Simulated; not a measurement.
Records of electronic-structure calculations.

```xyz
2
Lattice="1.616 0.933 6.976 -1.616 0.933 6.976 0.000 -1.866 6.976" Properties=species:S:1:pos:R:3 pbc="T T T" subject="KZr, from a guessed structure to a relaxed one" method="DFT, PBE, plane-wave PAW, files of the set soft_1, scalar-relativistic, no spin, cell and ions relaxed at zero pressure; PAW set soft_1" program="unnamed code" settings="cutoff 420 eV, 8×8×8 k-mesh, Fermi-Dirac occupations, smearing width 0.05 eV, PAW set soft 1" cost="1 run, 7.1 s in all on 4 threads of Arm Neoverse V2, shared host (the runs of this entry)" space_group_relaxed="R-3m" conventional_cell="a = 3.232, b = 3.232, c = 20.927 Å; α = 90.0°, β = 90.0°, γ = 120.0°" volume_per_atom="31.55 Å³ (guess 42.33)"
Zr    0.000    0.000   10.464
K     0.000    0.000    0.000
```

[Logs are printed without paths, hosts, clocks, repeated set-up lines and the standing remarks that a program may print on its own settings, such as how far it seeks lower states.]

[Hosts, paths, dates, database ids (printed as entryN), source tags and the programs' standing remarks are cut or masked in the printed files.]
